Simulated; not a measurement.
# HfSeS monolayer, Janus under uniaxial strain along a, the zigzag direction, with the width clamped, part 3 of 3

Wanted: the shifts of the zone-centre modes of HfSeS monolayer, Janus with strain.

DFT LDA, scalar-relativistic, plane waves, PAW; PAW set soft_1.

So far, highest optical mode at the zone centre (no LO-TO term) (cm⁻¹): step 5 (zone-centre response at rest) 312; step 7 (strain 5 %) 297.

## (9) Modes of this member: uniaxial strain of -3 % along a, the zigzag direction, with the width clamped

The zone-centre modes follow for uniaxial strain of -3 % along a, the zigzag direction, with the width clamped.

File input.yaml:

```yaml
crystal:
  lattice:
    - [3.5105013894, 0.0, 0.0]
    - [-1.7552506947, 3.1342096735, 0.0]
    - [0.0, 0.0, 30.0]
  atoms:
    - { symbol: Hf, position: [0.0004955819, 0.0009911639, 0.3347436275] }
    - { symbol: S, position: [0.3305367273, 0.6610734546, 0.3816910818] }
    - { symbol: Se, position: [0.6689676908, 0.3379353816, 0.2802319573] }
  periodic: [true, true, false]
kpoints:
  mp_grid: { grid: [12, 12, 1] }
hamiltonian:
  xc: lda
  pseudopotentials: { kind: paw, paw: { folder: soft_1 }, xc_functional: pbe }
scf:
  occupations: { method: gaussian, width: 0.02 }
output:
  eigenvalues: true
phonons:
  method: dfpt
```

Started as:

```bash
$ dft run input.yaml --threads 8 --pin off --max-ram 16384MiB --backend cpu --events-out ev --progress --plain --runs-dir out
```

Numbers of over 12 decimals in the logs are rounded to 6 here.

What it wrote:

```text
[...]
Crystal: 3 atoms, lattice volume = 330.079 Å³
Basis set: ecut = 420 eV, 6375 PW (Γ), exchange–correlation on 60×60×432 points (8 copies of the dense FFT grid, shifted against one another)
Bands: 29, of which v1, the nominal top of the filled ones, is band 24 counted from 1 (23 counted from 0)
Symmetry: 2 space group operations
k-points: 43 of 144 (time reversal used)
[...]
k-point 2: bands = [... 20 lower, -8.4561, -7.6594, -6.8033, -6.2236, -4.5687, -3.2588, -3.1279, -1.4773, ... 1 higher]
  k-point 42: bands = [... 20 lower, -9.0362, -8.4415, -8.3293, -7.5094, -3.7920, -3.3423, -1.6987, -1.1251, ... 1 higher]
[...]
ASR residual: 3.638e-5 → 0.000e0 eV/Å²; symmetrization residual: 4.336e-6 eV/Å²
  ASR residual per site (eV/Å²): 5.05e-6 3.64e-5 2.81e-5
  Γ frequencies (cm⁻¹): 0.00 0.00 0.00 104.32 107.23 228.09 231.55 232.06 321.99
[...]
[key lines of the parts left out:]
SCF converged after 15 iterations
Free energy (F): -21734.476878 eV
Fermi energy:    -5.447891 eV
```

The job ended after 72 s (8 threads of Arm Neoverse V1, shared host; peak memory 1.8 GiB; 8.9 min of CPU time).

Numbers from this step:

| Quantity | Value |
| --- | --- |
| sum-rule residual before enforcement | 3.64e-5 eV/Å² |
| highest optical mode at the zone centre (no LO-TO term) | 322.0 cm⁻¹ |
| lowest optical zone-centre mode | 104.3 cm⁻¹ |

Without the LO-TO term. Patterns of degenerate modes are one choice out of their space. The modes at Γ (shares of kinetic energy by element, %):

| mode | frequency (cm⁻¹) | symmetry | Hf % | S % | Se % |
| --- | --- | --- | --- | --- | --- |
| 1 | 0.0 | acoustic | 62 | 11 | 27 |
| 2 | 0.0 | acoustic | 62 | 11 | 27 |
| 3 | 0.0 | acoustic | 62 | 11 | 27 |
| 4 | 104.3 | A'' | 35 | 3 | 62 |
| 5 | 107.2 | A' | 35 | 3 | 62 |
| 6 | 228.1 | A' | 23 | 4 | 72 |
| 7 | 231.6 | A'' | 3 | 86 | 11 |
| 8 | 232.1 | A' | 3 | 86 | 11 |
| 9 | 322.0 | A' | 15 | 85 | 0 |

The lowest optical mode is real, 104 cm⁻¹, and the highest lies at 322.0 cm⁻¹.

## (10) All members side by side

The members are set side by side, also those not shown above.

Energies are extrapolated to zero smearing, and E0 is that at rest; the cell is clamped and the atoms are relaxed. State of the crystal along the series:

| strain (%) | E - E0 (meV/atom) | gap on mesh (eV) |
| --- | --- | --- |
| -3 | 9.006 | 0.1611 |
| -2 | 3.925 | 0.2896 |
| -1 | 0.9624 | 0.4106 |
| 0 | 0 | 0.5244 |
| 1 | 0.9275 | 0.5597 |
| 2 | 3.639 | 0.5955 |
| 3 | 8.032 | 0.6312 |
| 4 | 14.01 | 0.667 |
| 5 | 21.49 | 0.7028 |

Optical modes are counted from below at rest and tracked from member to member by their patterns, and modes that stay within 0.3 cm⁻¹ of each other stand once; labels, where given, are those at rest, then, where named, those of the strained cell; the cell is clamped and the atoms are relaxed. Optical modes along the series:

| strain (%) | optical mode 1 E to A'' single part (cm⁻¹) | optical mode 2 E to A' single part (cm⁻¹) | optical mode 3 A1 to A' (cm⁻¹) | optical mode 4 E to A'' single part (cm⁻¹) | optical mode 5 E to A' single part (cm⁻¹) | optical mode 6 A1 to A' (cm⁻¹) |
| --- | --- | --- | --- | --- | --- | --- |
| -3 | 104.3 | 107.2 | 228.1 | 231.6 | 232.1 | 322 |
| -2 | 107.2 | 107.9 | 226.3 | 231.7 | 231.6 | 318.7 |
| -1 | 108.6 | 108.6 | 224.5 | 231.4 | 231.1 | 315.5 |
| 0 | 109.1 | 109.1 | 222.7 | 230.7 | 230.7 | 312.2 |
| 1 | 108.7 | 109.5 | 220.8 | 229.8 | 230.3 | 309 |
| 2 | 107.5 | 109.9 | 219 | 228.6 | 229.8 | 305.9 |
| 3 | 105.7 | 110.1 | 217.2 | 227.1 | 229.4 | 302.7 |
| 4 | 103.3 | 110.2 | 215.4 | 225.3 | 228.9 | 299.7 |
| 5 | 100.2 | 110.2 | 213.7 | 223.3 | 228.3 | 296.8 |

Value and slope at zero strain of a cubic (a lower polynomial where under five rows exist) through the rows within 2 % of rest. Slopes at rest:

| mode | frequency (cm⁻¹) | shift per percent of strain (cm⁻¹) |
| --- | --- | --- |
| optical mode 1 E to A'' single part | 109.1 | -0.01 |
| optical mode 2 E to A' single part | 109.1 | 0.48 |
| optical mode 3 A1 to A' | 222.7 | -1.84 |
| optical mode 4 E to A'' single part | 230.7 | -0.81 |
| optical mode 5 E to A' single part | 230.7 | -0.41 |
| optical mode 6 A1 to A' | 312.2 | -3.23 |

## (11) Summary of results

| Quantity | Value |
| --- | --- |
| members | 9 |
| highest optical mode at the zone centre (no LO-TO term), at rest | 312.2 cm⁻¹ |
| optical mode 3 A1 to A', shift per percent | -1.84 cm⁻¹ |
| optical mode 4 E to A'' single part, shift per percent | -0.81 cm⁻¹ |
| optical mode 5 E to A' single part, shift per percent | -0.41 cm⁻¹ |
| optical mode 6 A1 to A', shift per percent | -3.23 cm⁻¹ |

The strain lowers the symmetry: the level at 230.7 cm⁻¹ splits, into 223.3 and 228.3 cm⁻¹ at +5 %. Within 2 % of rest optical mode 1 E to A'' single part and optical mode 4 E to A'' single part bend away from a straight line, so a single slope holds only near rest. The fastest shift in the table of slopes is -3.2 cm⁻¹ for each percent (optical mode 6 A1 to A'). The width is clamped, so the contraction across the strain that a free sheet shows is left out. These are harmonic frequencies at zero temperature: anharmonic shifts, linewidths and thermal expansion are left out. Spin-orbit coupling is left out, which can matter for the heavy elements here. The starting cell was built on a prototype and not taken from a measurement. The PAW files were made for PBE; the program adapts parts of them to the functional of the run, but their partial waves stay those of PBE, an approximation that was not tested in this session. Only the zone centre was solved, so an instability at another wavevector cannot show here. In a sheet the LO-TO splitting vanishes at the zone centre, so no such term is missing here.

[Logs are printed without paths, hosts, clocks, repeated set-up lines and the standing remarks that a program may print on its own settings, such as how far it seeks lower states.]

[Hosts, paths, dates, database ids (printed as entryN), source tags and the programs' standing remarks are cut or masked in the printed files.]
